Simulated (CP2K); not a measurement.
# NEXAFS of 2-mercaptopyrimidine from linear-response TDDFT, part 2 of 3

Wanted: line positions and strengths at the C K edge of 2-mercaptopyrimidine.

CP2K 2026.2; core excitations of 2-mercaptopyrimidine by linear-response TDDFT with core-valence separation.

So far. Step 2 (Geometry): The optimisation converged. Bond lengths (Å): S1–C2 1.762, C2–N3 1.349, C2–N7 1.350, N3–C4 1.342, C4–C5 1.396, C5–C6 1.396, C6–N7 1.342, S–H 1.351, C–H 1.088 to 1.093.

## (4) GW2X correction, C K edge

Level of this step: core excitations by linear-response TDDFT with core-valence separation, all-electron GAPW, PBEh(45%), GW2X correction of the core level (CP2K).

Changed: GW2X switched on. The orbitals of the earlier run with this functional and basis are copied in, so most of the SCF is skipped.

run.inp reads:

```
&GLOBAL
  PROJECT mol
  RUN_TYPE ENERGY
  PRINT_LEVEL LOW
  PREFERRED_DIAG_LIBRARY SCALAPACK
&END GLOBAL
&FORCE_EVAL
  &DFT
    BASIS_SET_FILE_NAME EMSL_BASIS_SETS
    POTENTIAL_FILE_NAME POTENTIAL
    AUTO_BASIS RI_XAS MEDIUM
    CHARGE 0
    &MGRID
      CUTOFF 300
      REL_CUTOFF 50
      NGRIDS 5
    &END MGRID
    &QS
      METHOD GAPW
    &END QS
    &POISSON
      PERIODIC NONE
      PSOLVER WAVELET
    &END POISSON
    &SCF
      SCF_GUESS RESTART
      EPS_SCF 1.0E-07
      MAX_SCF 60
    &END SCF
    &XC
      &XC_FUNCTIONAL
        &HYB_GGA_XC_PBEH
          _BETA 0.45
        &END HYB_GGA_XC_PBEH
      &END XC_FUNCTIONAL
      &HF
        FRACTION 0.45
        &MEMORY
          MAX_MEMORY 4800
        &END MEMORY
      &END HF
    &END XC
    &XAS_TDP
      &DONOR_STATES
        DEFINE_EXCITED BY_INDEX
        ATOM_LIST 2 4 5
        STATE_TYPES 1s 1s 1s
        N_SEARCH 11
        LOCALIZE
      &END DONOR_STATES
      TAMM_DANCOFF T
      N_EXCITED 30
      GRID C 150 200
      &KERNEL
        RI_REGION 3
        &XC_FUNCTIONAL
          &HYB_GGA_XC_PBEH
            _BETA 0.45
          &END HYB_GGA_XC_PBEH
        &END XC_FUNCTIONAL
        &EXACT_EXCHANGE
          FRACTION 0.45
        &END EXACT_EXCHANGE
      &END KERNEL
      &GW2X
      &END GW2X
    &END XAS_TDP
    &LOCALIZE
    &END LOCALIZE
  &END DFT
  &SUBSYS
    &CELL
      ABC 14 14 14
      PERIODIC NONE
    &END CELL
    &TOPOLOGY
      &CENTER_COORDINATES
      &END CENTER_COORDINATES
    &END TOPOLOGY
    &COORD
      S     2.853385   -0.515882   -0.359146
      C     1.124741   -0.241313   -0.155383
      N     0.353799   -1.279592   -0.537815
      C    -0.967822   -1.096734   -0.396189
      C    -1.515751    0.083156    0.109891
      C    -0.611962    1.082713    0.473114
      N     0.717259    0.941991    0.350015
      H     3.192719    0.701739    0.119091
      H    -1.602956   -1.931774   -0.701747
      H    -2.589892    0.218061    0.217905
      H    -0.953518    2.037635    0.880263
    &END COORD
    &KIND S
      BASIS_SET aug-cc-pVDZ
      POTENTIAL ALL
    &END KIND
    &KIND C
      BASIS_SET aug-cc-pVDZ
      POTENTIAL ALL
    &END KIND
    &KIND N
      BASIS_SET aug-cc-pVDZ
      POTENTIAL ALL
    &END KIND
    &KIND H
      BASIS_SET aug-cc-pVDZ
      POTENTIAL ALL
    &END KIND
  &END SUBSYS
&END FORCE_EVAL
```

On the command line:

```console
$ OMP_NUM_THREADS=2 cp2k.psmp -i run.inp -o run.out
```

Numbers of over 12 decimals in the logs are rounded to 6 here.

The log of the run:

```text
 [... SCF ...]
 Total energy:                                              -662.155728
 [...]
  # Start of calculations for donor state of type 1s for atom   4 of kind C
    The following localized MO(s) have been associated with the donor state(s)
    based on the overlap with the components of a minimal STO basis:
                                             Spin   MO index     overlap(sum)
                                                1          6          0.98737
    The next best overlap for spin 1 is 0.00000 for MO with index    1
    Mulliken population analysis retricted to the associated MO(s) yields:
                                                  Spin  MO index     charge
                                                     1         6      0.987
    - GW2X correction for donor MO with spin  1 and MO index    6:
                             iteration                convergence (eV)
                                     1                       11.177824
                                     2                        2.063836
                                     3                        0.027467
                                     4                        0.000004
      Final GW2X shift for this donor MO (eV):   5.832847
    Calculations done:
    First singlet XAS excitation energy (eV):                287.331414
    Ionization potentials for XPS (GW2X):                    293.690997
  # Start of calculations for donor state of type 1s for atom   5 of kind C
    The following localized MO(s) have been associated with the donor state(s)
    based on the overlap with the components of a minimal STO basis:
                                             Spin   MO index     overlap(sum)
                                                1          7          0.98444
    The next best overlap for spin 1 is 0.00000 for MO with index    1
    Mulliken population analysis retricted to the associated MO(s) yields:
                                                  Spin  MO index     charge
                                                     1         7      0.983
    - GW2X correction for donor MO with spin  1 and MO index    7:
                             iteration                convergence (eV)
[...]
Final GW2X shift for this donor MO (eV):   5.697290
    Calculations done:
    First singlet XAS excitation energy (eV):                287.263758
    Ionization potentials for XPS (GW2X):                    292.367290
  # Computing the RI 3-center Exchange integrals for batch    2(/   2) of 1 atoms of kind: C
  # Start of calculations for donor state of type 1s for atom   2 of kind C
    The following localized MO(s) have been associated with the donor state(s)
    based on the overlap with the components of a minimal STO basis:
                                             Spin   MO index     overlap(sum)
                                                1          4          0.99855
    The next best overlap for spin 1 is 0.00000 for MO with index    1
    Mulliken population analysis retricted to the associated MO(s) yields:
                                                  Spin  MO index     charge
                                                     1         4      0.999
    - GW2X correction for donor MO with spin  1 and MO index    4:
                             iteration                convergence (eV)
[...]
3                        0.037501
                                     4                        0.000008
      Final GW2X shift for this donor MO (eV):   4.937686
    Calculations done:
    First singlet XAS excitation energy (eV):                287.901801
    Ionization potentials for XPS (GW2X):                    294.047454
  !===========================================================================!
  !     End of TDDFPT driven X-rays absorption spectroscopy calculations      !
  !===========================================================================!
 ENERGY| Total FORCE_EVAL ( QS ) energy [hartree]           -660.241931
```

The job ended after 38 s (2 threads of Arm Neoverse V2, shared host; peak memory 2.5 GiB; 66 s of CPU time).

The closing ENERGY line (-660.242 Ha) differs from the SCF total energy (-662.156 Ha); it is printed after the GW2X step and isn't used here.

Against PBEh(45%) in aug-cc-pVDZ, the leading lines move by +4.94 eV (C2, to 287.90), +5.83 eV (C4, to 287.33) and +5.69 eV (C5, to 287.26).

| atom | GW2X shift (eV) | core ionisation energy (eV) | leading line (eV) | term value (eV) |
| --- | --- | --- | --- | --- |
| C2 | 4.94 | 294.05 | 287.90 | 6.15 |
| C4 | 5.83 | 293.69 | 287.33 | 6.36 |
| C5 | 5.70 | 292.37 | 287.26 | 5.11 |

## (5) Another functional, C K edge

Changed: functional from PBEh(45%) to PBEh(60%).

run.inp reads:

```
&GLOBAL
  PROJECT mol
  RUN_TYPE ENERGY
  PRINT_LEVEL LOW
  PREFERRED_DIAG_LIBRARY SCALAPACK
&END GLOBAL
&FORCE_EVAL
  &DFT
    BASIS_SET_FILE_NAME EMSL_BASIS_SETS
    POTENTIAL_FILE_NAME POTENTIAL
    AUTO_BASIS RI_XAS MEDIUM
    CHARGE 0
    &MGRID
      CUTOFF 300
      REL_CUTOFF 50
      NGRIDS 5
    &END MGRID
    &QS
      METHOD GAPW
    &END QS
    &POISSON
      PERIODIC NONE
      PSOLVER WAVELET
    &END POISSON
    &SCF
      SCF_GUESS ATOMIC
      EPS_SCF 1.0E-07
      MAX_SCF 60
    &END SCF
    &XC
      &XC_FUNCTIONAL
        &HYB_GGA_XC_PBEH
          _BETA 0.60
        &END HYB_GGA_XC_PBEH
      &END XC_FUNCTIONAL
      &HF
        FRACTION 0.6
        &MEMORY
          MAX_MEMORY 4800
        &END MEMORY
      &END HF
    &END XC
    &XAS_TDP
      &DONOR_STATES
        DEFINE_EXCITED BY_INDEX
        ATOM_LIST 2 4 5
        STATE_TYPES 1s 1s 1s
        N_SEARCH 11
        LOCALIZE
      &END DONOR_STATES
      TAMM_DANCOFF T
      N_EXCITED 30
      GRID C 150 200
      &KERNEL
        RI_REGION 3
        &XC_FUNCTIONAL
          &HYB_GGA_XC_PBEH
            _BETA 0.60
          &END HYB_GGA_XC_PBEH
        &END XC_FUNCTIONAL
        &EXACT_EXCHANGE
          FRACTION 0.6
        &END EXACT_EXCHANGE
      &END KERNEL
    &END XAS_TDP
    &LOCALIZE
    &END LOCALIZE
  &END DFT
  &SUBSYS
    &CELL
      ABC 14 14 14
      PERIODIC NONE
    &END CELL
    &TOPOLOGY
      &CENTER_COORDINATES
      &END CENTER_COORDINATES
    &END TOPOLOGY
    &COORD
      S     2.853385   -0.515882   -0.359146
      C     1.124741   -0.241313   -0.155383
      N     0.353799   -1.279592   -0.537815
      C    -0.967822   -1.096734   -0.396189
      C    -1.515751    0.083156    0.109891
      C    -0.611962    1.082713    0.473114
      N     0.717259    0.941991    0.350015
      H     3.192719    0.701739    0.119091
      H    -1.602956   -1.931774   -0.701747
      H    -2.589892    0.218061    0.217905
      H    -0.953518    2.037635    0.880263
    &END COORD
    &KIND S
      BASIS_SET aug-cc-pVDZ
      POTENTIAL ALL
    &END KIND
    &KIND C
      BASIS_SET aug-cc-pVDZ
      POTENTIAL ALL
    &END KIND
    &KIND N
      BASIS_SET aug-cc-pVDZ
      POTENTIAL ALL
    &END KIND
    &KIND H
      BASIS_SET aug-cc-pVDZ
      POTENTIAL ALL
    &END KIND
  &END SUBSYS
&END FORCE_EVAL
```

The log of the run:

```text
 [... SCF ...]
 Total energy:                                              -662.188766
 [...]
  # Start of calculations for donor state of type 1s for atom   4 of kind C
    The following localized MO(s) have been associated with the donor state(s)
    based on the overlap with the components of a minimal STO basis:
                                             Spin   MO index     overlap(sum)
                                                1          6          0.98924
[...]
Mulliken population analysis retricted to the associated MO(s) yields:
                                                  Spin  MO index     charge
                                                     1         4      0.999
    Calculations done:
    First singlet XAS excitation energy (eV):                286.742070
  !===========================================================================!
  !     End of TDDFPT driven X-rays absorption spectroscopy calculations      !
  !===========================================================================!
 ENERGY| Total FORCE_EVAL ( QS ) energy [hartree]           -662.188766
```

The job ended after 95 s (2 threads; peak memory 2.5 GiB; 2.7 min of CPU time).

Against PBEh(45%) in aug-cc-pVDZ, the leading lines move by +3.78 eV (C2, to 286.74), +3.86 eV (C4, to 285.36) and +4.12 eV (C5, to 285.69); the strength of C2's goes from 0.0653 to 0.0747. The next line of C2 over the strength cut lies 3.70 eV higher, against 3.18.

## (6) GW2X on another functional, C K edge

Changed: functional from PBEh(45%) to PBEh(60%) and GW2X switched on. The orbitals of the earlier run with this functional and basis are copied in, so most of the SCF is skipped.

run.inp reads:

```
&GLOBAL
  PROJECT mol
  RUN_TYPE ENERGY
  PRINT_LEVEL LOW
  PREFERRED_DIAG_LIBRARY SCALAPACK
&END GLOBAL
&FORCE_EVAL
  &DFT
    BASIS_SET_FILE_NAME EMSL_BASIS_SETS
    POTENTIAL_FILE_NAME POTENTIAL
    AUTO_BASIS RI_XAS MEDIUM
    CHARGE 0
    &MGRID
      CUTOFF 300
      REL_CUTOFF 50
      NGRIDS 5
    &END MGRID
    &QS
      METHOD GAPW
    &END QS
    &POISSON
      PERIODIC NONE
      PSOLVER WAVELET
    &END POISSON
    &SCF
      SCF_GUESS RESTART
      EPS_SCF 1.0E-07
      MAX_SCF 60
    &END SCF
    &XC
      &XC_FUNCTIONAL
        &HYB_GGA_XC_PBEH
          _BETA 0.60
        &END HYB_GGA_XC_PBEH
      &END XC_FUNCTIONAL
      &HF
        FRACTION 0.6
        &MEMORY
          MAX_MEMORY 4800
        &END MEMORY
      &END HF
    &END XC
    &XAS_TDP
      &DONOR_STATES
        DEFINE_EXCITED BY_INDEX
        ATOM_LIST 2 4 5
        STATE_TYPES 1s 1s 1s
        N_SEARCH 11
        LOCALIZE
      &END DONOR_STATES
      TAMM_DANCOFF T
      N_EXCITED 30
      GRID C 150 200
      &KERNEL
        RI_REGION 3
        &XC_FUNCTIONAL
          &HYB_GGA_XC_PBEH
            _BETA 0.60
          &END HYB_GGA_XC_PBEH
        &END XC_FUNCTIONAL
        &EXACT_EXCHANGE
          FRACTION 0.6
        &END EXACT_EXCHANGE
      &END KERNEL
      &GW2X
      &END GW2X
    &END XAS_TDP
    &LOCALIZE
    &END LOCALIZE
  &END DFT
  &SUBSYS
    &CELL
      ABC 14 14 14
      PERIODIC NONE
    &END CELL
    &TOPOLOGY
      &CENTER_COORDINATES
      &END CENTER_COORDINATES
    &END TOPOLOGY
    &COORD
      S     2.853385   -0.515882   -0.359146
      C     1.124741   -0.241313   -0.155383
      N     0.353799   -1.279592   -0.537815
      C    -0.967822   -1.096734   -0.396189
      C    -1.515751    0.083156    0.109891
      C    -0.611962    1.082713    0.473114
      N     0.717259    0.941991    0.350015
      H     3.192719    0.701739    0.119091
      H    -1.602956   -1.931774   -0.701747
      H    -2.589892    0.218061    0.217905
      H    -0.953518    2.037635    0.880263
    &END COORD
    &KIND S
      BASIS_SET aug-cc-pVDZ
      POTENTIAL ALL
    &END KIND
    &KIND C
      BASIS_SET aug-cc-pVDZ
      POTENTIAL ALL
    &END KIND
    &KIND N
      BASIS_SET aug-cc-pVDZ
      POTENTIAL ALL
    &END KIND
    &KIND H
      BASIS_SET aug-cc-pVDZ
      POTENTIAL ALL
    &END KIND
  &END SUBSYS
&END FORCE_EVAL
```

The log of the run:

```text
 [... SCF ...]
 Total energy:                                              -662.188766
 [...]
  # Start of calculations for donor state of type 1s for atom   4 of kind C
    The following localized MO(s) have been associated with the donor state(s)
    based on the overlap with the components of a minimal STO basis:
                                             Spin   MO index     overlap(sum)
                                                1          6          0.98924
[...]
4                        0.000008
      Final GW2X shift for this donor MO (eV):  -0.419471
    Calculations done:
    First singlet XAS excitation energy (eV):                286.322598
    Ionization potentials for XPS (GW2X):                    294.340542
  !===========================================================================!
  !     End of TDDFPT driven X-rays absorption spectroscopy calculations      !
  !===========================================================================!
 ENERGY| Total FORCE_EVAL ( QS ) energy [hartree]           -660.249742
```

Wall time 42 s (2 threads); peak memory 2.5 GiB.

The closing ENERGY line (-660.250 Ha) differs from the SCF total energy (-662.189 Ha); it is printed after the GW2X step and isn't used here.

Against PBEh(45%) in aug-cc-pVDZ, the leading lines move by +3.36 eV (C2, to 286.32), +4.29 eV (C4, to 285.79) and +4.40 eV (C5, to 285.97). The next line of C2 over the strength cut lies 3.70 eV higher, against 3.18.

| atom | GW2X shift (eV) | core ionisation energy (eV) | leading line (eV) | term value (eV) |
| --- | --- | --- | --- | --- |
| C2 | -0.42 | 294.34 | 286.32 | 8.02 |
| C4 | 0.43 | 293.91 | 285.79 | 8.12 |
| C5 | 0.28 | 292.48 | 285.97 | 6.51 |

## (7) Another basis, C K edge

Changed: basis from aug-cc-pVDZ to pc-2.

run.inp reads:

```
&GLOBAL
  PROJECT mol
  RUN_TYPE ENERGY
  PRINT_LEVEL LOW
  PREFERRED_DIAG_LIBRARY SCALAPACK
&END GLOBAL
&FORCE_EVAL
  &DFT
    BASIS_SET_FILE_NAME EMSL_BASIS_SETS
    POTENTIAL_FILE_NAME POTENTIAL
    AUTO_BASIS RI_XAS MEDIUM
    CHARGE 0
    &MGRID
      CUTOFF 300
      REL_CUTOFF 50
      NGRIDS 5
    &END MGRID
    &QS
      METHOD GAPW
    &END QS
    &POISSON
      PERIODIC NONE
      PSOLVER WAVELET
    &END POISSON
    &SCF
      SCF_GUESS ATOMIC
      EPS_SCF 1.0E-07
      MAX_SCF 60
    &END SCF
    &XC
      &XC_FUNCTIONAL
        &HYB_GGA_XC_PBEH
          _BETA 0.45
        &END HYB_GGA_XC_PBEH
      &END XC_FUNCTIONAL
      &HF
        FRACTION 0.45
        &MEMORY
          MAX_MEMORY 4800
        &END MEMORY
      &END HF
    &END XC
    &XAS_TDP
      &DONOR_STATES
        DEFINE_EXCITED BY_INDEX
        ATOM_LIST 2 4 5
        STATE_TYPES 1s 1s 1s
        N_SEARCH 11
        LOCALIZE
      &END DONOR_STATES
      TAMM_DANCOFF T
      N_EXCITED 30
      GRID C 150 200
      &KERNEL
        RI_REGION 3
        &XC_FUNCTIONAL
          &HYB_GGA_XC_PBEH
            _BETA 0.45
          &END HYB_GGA_XC_PBEH
        &END XC_FUNCTIONAL
        &EXACT_EXCHANGE
          FRACTION 0.45
        &END EXACT_EXCHANGE
      &END KERNEL
    &END XAS_TDP
    &LOCALIZE
    &END LOCALIZE
  &END DFT
  &SUBSYS
    &CELL
      ABC 14 14 14
      PERIODIC NONE
    &END CELL
    &TOPOLOGY
      &CENTER_COORDINATES
      &END CENTER_COORDINATES
    &END TOPOLOGY
    &COORD
      S     2.853385   -0.515882   -0.359146
      C     1.124741   -0.241313   -0.155383
      N     0.353799   -1.279592   -0.537815
      C    -0.967822   -1.096734   -0.396189
      C    -1.515751    0.083156    0.109891
      C    -0.611962    1.082713    0.473114
      N     0.717259    0.941991    0.350015
      H     3.192719    0.701739    0.119091
      H    -1.602956   -1.931774   -0.701747
      H    -2.589892    0.218061    0.217905
      H    -0.953518    2.037635    0.880263
    &END COORD
    &KIND S
      BASIS_SET pc-2
      POTENTIAL ALL
    &END KIND
    &KIND C
      BASIS_SET pc-2
      POTENTIAL ALL
    &END KIND
    &KIND N
      BASIS_SET pc-2
      POTENTIAL ALL
    &END KIND
    &KIND H
      BASIS_SET pc-2
      POTENTIAL ALL
    &END KIND
  &END SUBSYS
&END FORCE_EVAL
```

The log of the run:

```text
 [... SCF ...]
 Total energy:                                              -662.226650
 [...]
  # Start of calculations for donor state of type 1s for atom   4 of kind C
    The following localized MO(s) have been associated with the donor state(s)
    based on the overlap with the components of a minimal STO basis:
                                             Spin   MO index     overlap(sum)
                                                1          6          0.99844
[...]
Mulliken population analysis retricted to the associated MO(s) yields:
                                                  Spin  MO index     charge
                                                     1         4      0.999
    Calculations done:
    First singlet XAS excitation energy (eV):                282.728576
  !===========================================================================!
  !     End of TDDFPT driven X-rays absorption spectroscopy calculations      !
  !===========================================================================!
 ENERGY| Total FORCE_EVAL ( QS ) energy [hartree]           -662.226650
```

Run time: 2.2 min. Hardware: 2 threads; peak memory 3.9 GiB; 3.9 min of CPU time.

Against PBEh(45%) in aug-cc-pVDZ, the leading lines move by -0.23 eV (C2, to 282.73), -0.29 eV (C4, to 281.21) and -0.31 eV (C5, to 281.26); the strength of C2's goes from 0.0653 to 0.0684.

| atom | energy (eV) | states | strength, one atom |
| --- | --- | --- | --- |
| C2 (bonded to 2 N and S) | 282.73 | 1 | 0.0684 |
|  | 285.89 | 1 | 0.0364 |
|  | 287.83 | 1 | 0.0064 |
|  | 289.11 | 1 | 0.0039 |
| C4 (bonded to C, N and H) | 281.21 | 1 | 0.0626 |
|  | 285.72 | 1 | 0.0186 |
|  | 287.85 | 1 | 0.0063 |
|  | 288.27 | 1 | 0.0080 |
| C5 (bonded to 2 C and H) | 281.26 | 1 | 0.0505 |
|  | 284.36 | 1 | 0.0172 |
|  | 286.16 | 1 | 0.0015 |
|  | 286.88 | 1 | 0.0146 |

(Continued in part 3 of 3.)

[Banner, clock and machine lines of the logs are left out without a mark of their own.]

[Logs are printed without paths, hosts, clocks, repeated set-up lines and the standing remarks that a program may print on its own settings, such as how far it seeks lower states.]

[Hosts, paths, dates, database ids (printed as entryN), source tags and the programs' standing remarks are cut or masked in the printed files.]
